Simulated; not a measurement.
## Convergence of a linear-scaling basis for random alloy of the diamond Si-Ge line, x = 0.125 (64 atoms)

Aim: test how closely localised support functions follow the reference on random alloy of the diamond Si-Ge line, x = 0.125 (64 atoms), and at what cost. A setting counts as converged where the r.m.s. difference of forces stays under 1 % of the r.m.s. force.

Calculated with an electronic-structure code; Kohn-Sham DFT, PBE, PAW (set soft_2), plane waves.

## 1. Set-up

The cell holds 64 atoms: 56 Si and 8 Ge. Cell: a = 11.011 Å, b = 11.011 Å, c = 11.011 Å, α = 90.0°, β = 90.0°, γ = 90.0°. It derives from Si (diamond Si-Ge) and Ge, repeated 2×2×2. Diamond Si-Ge: 64 atoms, 8 of 64 Si sites given to Ge at random, cell and internal coordinates interpolated linearly between the end members (Vegard's rule); not relaxed, displaced by a Gaussian of 0.02 Å. Lattice constants are starting values near those of PBE.

Before any run, some limits are plain. The host structure and its lattice constant were typed by rule, without a check against the phase diagram. Sampling is at Γ alone, for a cell whose shortest periodic width is 11 Å.

## 2. Plane-wave single point

The first run uses the default basis; a harder plane-wave run follows as the reference for the support functions.

The input, input.yaml:

```yaml
crystal:
  lattice:
    - [11.01075, 0.0, 0.0]
    - [0.0, 11.01075, 0.0]
    - [0.0, 0.0, 11.01075]
  atoms:
    - { symbol: Si, position: [0.99924, 0.9999, 0.99612] }
    - { symbol: Si, position: [0.12798, 0.12174, 0.12347] }
    - { symbol: Si, position: [0.00091, 0.24774, 0.24808] }
    - { symbol: Si, position: [0.12335, 0.376, 0.37916] }
    - { symbol: Si, position: [0.25008, 0.99797, 0.25098] }
    - { symbol: Ge, position: [0.37392, 0.12497, 0.37713] }
    - { symbol: Si, position: [0.24864, 0.25002, 0.9984] }
    - { symbol: Si, position: [0.37472, 0.37547, 0.1232] }
    - { symbol: Si, position: [0.99938, 0.99957, 0.49884] }
    - { symbol: Si, position: [0.12284, 0.12242, 0.62472] }
    - { symbol: Si, position: [0.99951, 0.25405, 0.74558] }
    - { symbol: Si, position: [0.1252, 0.37567, 0.87747] }
    - { symbol: Ge, position: [0.25091, 0.99847, 0.75] }
    - { symbol: Si, position: [0.37599, 0.12443, 0.8764] }
    - { symbol: Si, position: [0.24661, 0.25314, 0.50267] }
    - { symbol: Si, position: [0.37439, 0.37611, 0.62509] }
    - { symbol: Si, position: [0.99849, 0.50016, 0.00182] }
    - { symbol: Si, position: [0.12431, 0.62432, 0.12486] }
    - { symbol: Si, position: [0.00079, 0.75232, 0.24885] }
    - { symbol: Ge, position: [0.12592, 0.87539, 0.37162] }
    - { symbol: Ge, position: [0.24924, 0.49976, 0.24993] }
    - { symbol: Si, position: [0.37559, 0.62129, 0.37508] }
    - { symbol: Si, position: [0.24877, 0.74739, 0.00095] }
    - { symbol: Si, position: [0.37634, 0.87381, 0.12653] }
    - { symbol: Si, position: [0.99931, 0.50012, 0.498] }
    - { symbol: Si, position: [0.12788, 0.62017, 0.62483] }
    - { symbol: Si, position: [0.00126, 0.74631, 0.74966] }
    - { symbol: Si, position: [0.12486, 0.8765, 0.87727] }
    - { symbol: Si, position: [0.24927, 0.49749, 0.75248] }
    - { symbol: Si, position: [0.37721, 0.62416, 0.87564] }
    - { symbol: Si, position: [0.25069, 0.75103, 0.50037] }
    - { symbol: Si, position: [0.37756, 0.87184, 0.62689] }
    - { symbol: Si, position: [0.50069, 0.99961, 0.00213] }
    - { symbol: Ge, position: [0.62074, 0.12711, 0.1257] }
    - { symbol: Si, position: [0.49794, 0.25079, 0.24945] }
    - { symbol: Si, position: [0.6297, 0.37833, 0.3758] }
    - { symbol: Si, position: [0.74869, 0.99894, 0.24941] }
    - { symbol: Si, position: [0.87398, 0.12336, 0.37393] }
    - { symbol: Si, position: [0.7495, 0.24906, 0.99873] }
    - { symbol: Si, position: [0.87331, 0.37963, 0.12232] }
    - { symbol: Si, position: [0.49814, 0.00079, 0.49941] }
    - { symbol: Si, position: [0.62577, 0.12645, 0.62729] }
    - { symbol: Si, position: [0.50137, 0.24819, 0.75201] }
    - { symbol: Si, position: [0.62179, 0.37479, 0.8741] }
    - { symbol: Si, position: [0.74807, 0.00107, 0.74967] }
    - { symbol: Si, position: [0.87685, 0.12231, 0.87654] }
    - { symbol: Ge, position: [0.7509, 0.25023, 0.49742] }
    - { symbol: Si, position: [0.87454, 0.37219, 0.62122] }
    - { symbol: Si, position: [0.50596, 0.50176, 0.00326] }
    - { symbol: Si, position: [0.62422, 0.62626, 0.12627] }
    - { symbol: Si, position: [0.50109, 0.75001, 0.24959] }
    - { symbol: Ge, position: [0.62124, 0.87611, 0.37577] }
    - { symbol: Si, position: [0.75203, 0.4995, 0.25316] }
    - { symbol: Si, position: [0.87419, 0.62272, 0.3767] }
    - { symbol: Si, position: [0.74915, 0.74772, 0.00023] }
    - { symbol: Si, position: [0.87637, 0.87544, 0.1259] }
    - { symbol: Si, position: [0.50746, 0.50149, 0.50278] }
    - { symbol: Si, position: [0.62139, 0.62566, 0.62641] }
    - { symbol: Si, position: [0.49934, 0.74841, 0.75072] }
    - { symbol: Si, position: [0.62443, 0.87392, 0.87709] }
    - { symbol: Si, position: [0.75243, 0.50055, 0.74917] }
    - { symbol: Ge, position: [0.87593, 0.62651, 0.87615] }
    - { symbol: Si, position: [0.74736, 0.74939, 0.50065] }
    - { symbol: Si, position: [0.87613, 0.87675, 0.62638] }
kpoints:
  mp_grid: { grid: [1, 1, 1] }
hamiltonian:
  xc: pbe
scf:
  occupations: { method: fixed }
output:
  forces: true
  stress: true
  populations: intrinsic
  dos:
    method: { smearing: { sigma: 0.15 } }
    de: 0.1
    projected: { site_lists: { Ge: [Ge], Si: [Si] } }
  eigenvalues: true
  write_density: true
  write_potential: true
  volumetric_format: npy
```

Run with:

```
$ dft run input.yaml --threads 4 --pin off --max-ram 8192MiB --backend cpu --events-out ev --progress --plain --runs-dir out
```

Numbers of over 12 decimals in the logs are rounded to 6 here.

Output:

```text
Engine: dft, aarch64-unknown-linux-gnu
Pseudopotentials: kind: paw
Pseudopotential: Si, paw, valence charge 4, recommended cutoff 420 eV (normal), Si.paw
Pseudopotential: Ge, paw, valence charge 14, recommended cutoff 420 eV (normal), Ge.paw
[... 5 lines on functional and potentials left out ...]
Crystal: 64 atoms, lattice volume = 1334.906 Å³
Basis set: ecut = 420 eV, 26001 PW (Γ), exchange–correlation on 150×150×150 points (8 copies of the dense FFT grid, shifted against one another)
Bands: 232, of which v1, the nominal top of the filled ones, is band 168 counted from 1 (167 counted from 0)
Symmetry: 1 space group operations
Space group: P1 (ITA 1), of the structure as read, at distance tolerance 1.1e-4 Å
k-points: 1
[... 5 lines on functional and potentials left out ...]
Initial density: superposition of atomic densities (neutral atoms: chi_scale 0, normalization atom), corrected by the library's trained network
Initial wavefunctions: pseudopotential atomic-orbital guess
Functional: x = pbe(κ = 0.804, μ = 0.219515), c = pbe(β = 0.066725)
SCF iter   1: F=—  HF=-69957.174566 eV  |F-HF|=—  |Δ(HF+E_count)|=         —  Δρ=1.87e-3  dr2=7.60e-2  ethr=1.77e-3  ⟨swp⟩=5.0  Hψ=817  notcnv=0  defer=58
preconditioner: auto → Resta (q_TF=auto, 2.168 Å⁻¹)  ε∞=5.2  [insulator: Δε(μ)=0.650 eV  Ē_g=7.936 eV  n_scr=250 (ndim 8)  ℏωp=16.3 eV  f_vac=0.000  ε∞_Penn≈5.2]
SCF iter   2: F=—  HF=-69957.161230 eV  |F-HF|=—  |Δ(HF+E_count)|=   1.33e-2  Δρ=1.17e-3  dr2=2.93e-2  ethr=2.26e-5  ⟨swp⟩=2.0  Hψ=437  notcnv=0  defer=62
SCF iter   3: F=—  HF=-69957.160039 eV  |F-HF|=—  |Δ(HF+E_count)|=   1.19e-3  Δρ=5.61e-4  dr2=3.91e-3  ethr=8.73e-6  ⟨swp⟩=2.0  Hψ=344  notcnv=0  defer=62
SCF iter   4: F=—  HF=-69957.156578 eV  |F-HF|=—  |Δ(HF+E_count)|=   3.46e-3  Δρ=1.82e-4  dr2=3.74e-4  ethr=1.16e-6  ⟨swp⟩=2.0  Hψ=344  notcnv=0  defer=62
SCF iter   5: F=—  HF=-69957.156968 eV  |F-HF|=—  |Δ(HF+E_count)|=   3.90e-4  Δρ=5.41e-5  dr2=4.75e-5  ethr=1.11e-7  ⟨swp⟩=2.0  Hψ=342  notcnv=0  defer=58
SCF iter   6: F=—  HF=-69957.156336 eV  |F-HF|=—  |Δ(HF+E_count)|=   6.32e-4  Δρ=1.06e-5  dr2=1.42e-6  ethr=1.41e-8  ⟨swp⟩=2.0  Hψ=342  notcnv=0  defer=58
SCF iter   7: F=—  HF=-69957.156339 eV  |F-HF|=—  |Δ(HF+E_count)|=   2.64e-6  Δρ=3.20e-6  dr2=1.48e-7  ethr=4.23e-10  ⟨swp⟩=2.0  Hψ=342  notcnv=0  defer=58
SCF iter   8: F=-69957.156339 eV  HF=-69957.156339 eV  |F-HF|=3.52e-9  |Δ(HF+E_count)|=   2.36e-8  Δρ=1.02e-6  dr2=1.23e-8  ethr=2.98e-11  ⟨swp⟩=28.0  Hψ=2567  notcnv=0
SCF 1 converged in 8 iterations: F = -69957.156339 eV  dr2 = 1.23e-8
  greatest PAW one-centre occupation: 0.998 electrons in one spin orbital (limit 2), on the Ge atom at site 5 (counted from 0), in its partial waves of l = 2
SCF converged after 8 iterations
Free energy (F): -69957.156339 eV
Harris-Foulkes:  -69957.156339 eV  (|F-HF|=3.52e-9)
Internal energy: -69957.156339 eV  (E = F + TS)
E sigma→0 (E₀):  -69957.156339 eV
Fermi energy:    6.376868 eV
--- Per-component energies (eV) ---
  E_band       = -1093.671269
  E_kinetic    = 3151.337658
  E_local      = -26937.452914  (includes V_loc(G=0)·N_el)
  E_nonlocal   = 4798.285124
  E_hartree    = 11838.959947
  E_xc         = -3686.671271
  E_vxc        = -3124.446803  (∫ρ·V_xc dr)
  E_paw        = -44884.095584  (= ΣΔE_a)
  E_vpaw       = -2659.318568  (= ΣTr[D̂ρ^β])
  E_aug_tail   = 0.002141  (compensation charges beyond the density's cutoff)
  E_ewald      = -14237.521439
  E_smearing   = -0.000000  (= −TS)
  E_closure    = 0.000000  (closes the sum)
  Σ components = -69957.156339   (vs F -69957.156339, Δ=0.00e0)
--- Forces (eV/Å), atoms counted from 1 ---
  atom   1  Si     0.22957108    -0.13945984     0.73191538
  atom   2  Si    -0.32122179     0.15813158     0.00103844
  atom   3  Si    -0.08477815     0.31010607     0.03054710
  atom   4  Si    -0.21669621    -0.45025091    -0.54828720
  atom   5  Si     0.38955663     0.27072034    -0.70880336
  atom   6  Ge    -0.30228272     0.37667626    -0.11580068
  atom   7  Si     0.32794572    -0.12511344     0.17948020
  atom   8  Si     0.23768394    -0.16293276    -0.18725861
  atom   9  Si    -0.20511387     0.15770086     0.13956394
  atom  10  Si    -0.03691147     0.54840323    -0.16361194
  atom  11  Si     0.11273993    -0.61877455     0.65637281
  atom  12  Si    -0.40190323    -0.09354106    -0.26630980
  atom  13  Ge     0.01886477     0.07904572     0.04155391
  atom  14  Si     0.14705768     0.13789611     0.12948536
[...]
atom  63  Si     0.38213693    -0.02856745     0.35060922
  atom  64  Si    -0.18535291    -0.41890590    -0.13669557
  max |Σ_I F_I| component: 2.72e-6 eV/Å
--- Stress (GPa, compression-positive) ---
        0.563030      -0.157593       0.025128
       -0.157593       0.572954       0.059571
        0.025128       0.059571       0.585250
  P = ⅓ Tr σ = 0.5737 GPa (5.737 kbar)
--- Band table (eV) ---
  k-point 0: bands = ["-17.8539", "-17.8520", "-17.8496", "-17.8428", [... 216 levels ...], "10.6361", "10.6499", "10.6617", "10.6810", "10.6935", "10.7103", "10.9306", "10.9369", "10.9553", "10.9659", "10.9783", "10.9969"]
--- intrinsic populations: 64 sites ---
  site symbol       q [e]
     0     Si      3.9949
     1     Si      4.0010
     2     Si      4.0107
[...]
63     Si      4.0049
  spilling = 0.000000 (of n_electrons = 336.000000)
```

The job ended after 23 s (4 threads of Arm Neoverse N1, shared host; peak memory 1.2 GiB; 86 s of CPU time).

In the SCF lines HF is the Harris–Foulkes energy and dr2 the Hartree energy of the density residual, in eV; the loop may stop once dr2 is under the threshold and the program's other checks hold. Hψ counts applications of the Hamiltonian.

Numbers from this run:

| Property | Result |
| --- | --- |
| free energy | -69957.1563 eV |
| free energy per atom | -1093.0806 eV/atom |
| SCF cycles | 8 |
| pressure | 0.5737 GPa |
| r.m.s. force component | 0.3669 eV/Å |
| longest force | 1.11 eV/Å |
| Fermi energy | 6.377 eV |
| gap (highest filled to lowest empty level) | 0.6335 eV |

The r.m.s. force component of 0.37 eV/Å sets the scale for the differences below.

## 3. Plane waves at 750 eV (750 eV)

The grid of the support functions holds more waves than the default cutoff, so they are judged against a harder plane-wave run.

input.yaml, the sections that differ from step 2:

```yaml
output:
  forces: true
  eigenvalues: true
basis:
  ecutwfc: "750 eV"
# crystal, kpoints, hamiltonian, scf: as in step 2
```

Output:

```text
[...]
Crystal: 64 atoms, lattice volume = 1334.906 Å³
Basis set: ecut = 750 eV, 62213 PW (Γ), exchange–correlation on 200×200×200 points (8 copies of the dense FFT grid, shifted against one another)
Bands: 232, of which v1, the nominal top of the filled ones, is band 168 counted from 1 (167 counted from 0)
Symmetry: 1 space group operations
[...]
k-points: 1
[...]
SCF iter   1: F=—  HF=-69957.198412 eV  |F-HF|=—  |Δ(HF+E_count)|=         —  Δρ=1.88e-3  dr2=7.65e-2  ethr=1.77e-3  ⟨swp⟩=5.0  Hψ=817  notcnv=0  defer=58
[...]
SCF iter   3: F=—  HF=-69957.183566 eV  |F-HF|=—  |Δ(HF+E_count)|=   1.45e-3  Δρ=5.36e-4  dr2=3.50e-3  ethr=8.71e-6  ⟨swp⟩=2.0  Hψ=344  notcnv=0  defer=24
automatic band count: iteration 3 solves 194 bands in place of 232: the levels show a gap, and the empty bands left out lie too high to hold charge; the band table lists the bands solved (type scf.n_extra_bands for more)
SCF iter   4: F=—  HF=-69957.180379 eV  |F-HF|=—  |Δ(HF+E_count)|=   3.19e-3  Δρ=1.78e-4  dr2=3.73e-4  ethr=1.04e-6  ⟨swp⟩=2.0  Hψ=344  notcnv=0  defer=24
[...]
SCF iter   8: F=-69957.180123 eV  HF=-69957.180123 eV  |F-HF|=4.57e-9  |Δ(HF+E_count)|=   3.14e-8  Δρ=1.23e-6  dr2=1.58e-8  ethr=2.98e-11  ⟨swp⟩=13.0  Hψ=1004  notcnv=0
SCF 1 converged in 8 iterations: F = -69957.180123 eV  dr2 = 1.58e-8
[...]
SCF converged after 8 iterations
Free energy (F): -69957.180123 eV
[...]
Internal energy: -69957.180123 eV  (E = F + TS)
E sigma→0 (E₀):  -69957.180123 eV
Fermi energy:    6.376753 eV
[...]
Σ components = -69957.180123   (vs F -69957.180123, Δ=0.00e0)
--- Forces (eV/Å), atoms counted from 1 ---
  atom   1  Si     0.22953067    -0.13945361     0.73187774
  atom   2  Si    -0.32120367     0.15814996     0.00098844
  atom   3  Si    -0.08476757     0.31003363     0.03053454
  atom   4  Si    -0.21676481    -0.45025263    -0.54818532
[...]
atom  64  Si    -0.18535075    -0.41883314    -0.13666176
  max |Σ_I F_I| component: 1.76e-6 eV/Å
--- Band table (eV) ---
[...]
```

It took 29 s on 4 threads; peak memory 2.5 GiB; 1.8 min of CPU time.

Forces differ from the reference by 0.045 meV/Å r.m.s., 0.012 % of their size, well within a tolerance of 1 %; the energy by -0.37 meV/atom.

## 4. Support functions medium

With localised support functions most steps grow linearly with size, though the diagonalisation grows faster unless the density matrix is cut; this run measures error and cost at this size. Besides, the program derives a nominal cutoff of 420 eV for this run, against the reference's 750.

This step: Kohn-Sham DFT, PBE, PAW (set soft_2), localised support functions (medium).

input.yaml, the sections that differ from step 3:

```yaml
scf:
  occupations: { method: fixed }
  eigensolver: { kind: { support_functions: { accuracy: medium } } }
  max_iter: 150
# crystal, kpoints, hamiltonian, output: as in step 3
# basis: removed
```

Output:

```text
Warning: scf.eigensolver.kind.support_functions: disabling space-group detection — the functions' gradient is summed over unrotated k-points, so no spatial operation reduces the k-mesh or symmetrises the density; time reversal is kept, so that k and −k are solved as one point where they differ and the mesh holds both, and exact exchange and, on two spinor components, a DFT+U term hold to it where the run has them: [...]
settings of this run that can trade accuracy for cost: scf.eigensolver.kind.support_functions [...]
[...]
Crystal: 64 atoms, lattice volume = 1334.906 Å³
Basis set: ecut = 420 eV, 26001 PW (Γ), exchange–correlation on 150×150×150 points (8 copies of the dense FFT grid, shifted against one another)
Bands: 202, of which v1, the nominal top of the filled ones, is band 168 counted from 1 (167 counted from 0)
Symmetry: 1 space group operations
k-points: 1
[...]
SCF iter   1: F=—  HF=-69948.919540 eV  |F-HF|=—  |Δ(HF+E_count)|=         —  Δρ=3.92e-2  dr2=1.90e1  ethr=1.00e-1
[...]
SCF iter  11: F=—  HF=-69957.175804 eV  |F-HF|=—  |Δ(HF+E_count)|=   6.40e-4  Δρ=6.50e-6  dr2=2.93e-7  ethr=3.79e-10  κ⁻¹=3.0e-7(r=7)
SCF iter  12: F=-69957.176330 eV  HF=-69957.176330 eV  |F-HF|=6.00e-7  |Δ(HF+E_count)|=   5.27e-4  Δρ=3.83e-6  dr2=1.02e-7  ethr=8.71e-11
SCF 1 converged in 12 iterations: F = -69957.183482 eV  dr2 = 1.02e-7
[...]
SCF converged after 12 iterations
Stability not checked: this state was not tested for a lower state beside it, because the mixer in use, unlike msr1, does not test its closes by its own steps (another_mixer; see scf.mixing.algorithm and scf.lower_state_search)
Free energy (F): -69957.183482 eV
[...]
Internal energy: -69957.183482 eV  (E = F + TS)
E sigma→0 (E₀):  -69957.183482 eV
Fermi energy:    6.376758 eV
[...]
Σ components = -69957.183482   (vs F -69957.183482, Δ=0.00e0)
--- Forces (eV/Å), atoms counted from 1 ---
  atom   1  Si     0.22950620    -0.13947243     0.73193754
  atom   2  Si    -0.32131550     0.15811693     0.00090804
  atom   3  Si    -0.08467651     0.31008509     0.03060663
  atom   4  Si    -0.21690807    -0.45035345    -0.54819236
[...]
atom  64  Si    -0.18531015    -0.41883929    -0.13666083
  max |Σ_I F_I| component: 1.20e-3 eV/Å
--- Band table (eV) ---
[...]
```

It took 2.2 min on 4 threads; peak memory 2.7 GiB; 8.4 min of CPU time.

The program notes that the band table was not solved further than the SCF left it and it switched symmetry off.

Keys that differ from the reference: basis.ecutwfc removed, support_functions.accuracy = "medium" and scf.max_iter = 150.

Forces differ from the reference by 0.1 meV/Å r.m.s., 0.027 % of their size, well within a tolerance of 1 %; the energy by -0.052 meV/atom. It took 4.5 times the reference's time (shared host, so rough). The two runs also began from different starting densities, which bears on cycles and time.

## 5. Support functions low

The cell is solved in localised support functions. Besides, the program derives a nominal cutoff of 420 eV for this run, against the reference's 750.

This step: Kohn-Sham DFT, PBE, PAW (set soft_2), localised support functions (low).

input.yaml, the sections that differ from step 4:

```yaml
scf:
  occupations: { method: fixed }
  eigensolver: { kind: { support_functions: { accuracy: low } } }
  max_iter: 150
# crystal, kpoints, hamiltonian, output: as in step 4
```

Output:

```text
[...]
Crystal: 64 atoms, lattice volume = 1334.906 Å³
Basis set: ecut = 420 eV, 26001 PW (Γ), exchange–correlation on 150×150×150 points (8 copies of the dense FFT grid, shifted against one another)
Bands: 202, of which v1, the nominal top of the filled ones, is band 168 counted from 1 (167 counted from 0)
Symmetry: 1 space group operations
k-points: 1
[...]
SCF iter   1: F=—  HF=-69948.919540 eV  |F-HF|=—  |Δ(HF+E_count)|=         —  Δρ=3.92e-2  dr2=1.90e1  ethr=1.00e-1
[...]
SCF iter   9: F=—  HF=-69957.174382 eV  |F-HF|=—  |Δ(HF+E_count)|=   8.95e-4  Δρ=3.25e-5  dr2=6.16e-6  ethr=2.31e-8  κ⁻¹=5.3e-7(r=7)
SCF iter  10: F=-69957.175162 eV  HF=-69957.175164 eV  |F-HF|=2.34e-6  |Δ(HF+E_count)|=   7.82e-4  Δρ=1.13e-5  dr2=1.27e-6  ethr=1.83e-9
SCF 1 converged in 10 iterations: F = -69957.183481 eV  dr2 = 1.27e-6
[...]
SCF converged after 10 iterations
[...]
Free energy (F): -69957.183481 eV
[...]
Internal energy: -69957.183481 eV  (E = F + TS)
E sigma→0 (E₀):  -69957.183481 eV
Fermi energy:    6.376746 eV
[...]
Σ components = -69957.183481   (vs F -69957.183481, Δ=0.00e0)
--- Forces (eV/Å), atoms counted from 1 ---
  atom   1  Si     0.22950589    -0.13944959     0.73194224
  atom   2  Si    -0.32135200     0.15813539     0.00088105
  atom   3  Si    -0.08464054     0.31011279     0.03057874
  atom   4  Si    -0.21692446    -0.45034395    -0.54820014
[...]
atom  64  Si    -0.18531352    -0.41884714    -0.13666111
  max |Σ_I F_I| component: 1.42e-3 eV/Å
--- Band table (eV) ---
[...]
```

The job ended after 1.9 min (4 threads; peak memory 2.7 GiB; 7.3 min of CPU time).

Keys that differ from the reference: basis.ecutwfc removed, support_functions.accuracy = "low" and scf.max_iter = 150.

Forces differ from the reference by 0.10 meV/Å r.m.s., 0.029 % of their size, well within a tolerance of 1 %; the energy by -0.052 meV/atom. It took 3.9 times the reference's time (shared host, so rough). The two runs also began from different starting densities, which bears on cycles and time.

(Part 1 of 3 ends here.)

[Logs are printed without paths, hosts, clocks, repeated set-up lines and the standing remarks that a program may print on its own settings, such as how far it seeks lower states.]

[Hosts, paths, dates, database ids (printed as entryN), source tags and the programs' standing remarks are cut or masked in the printed files.]
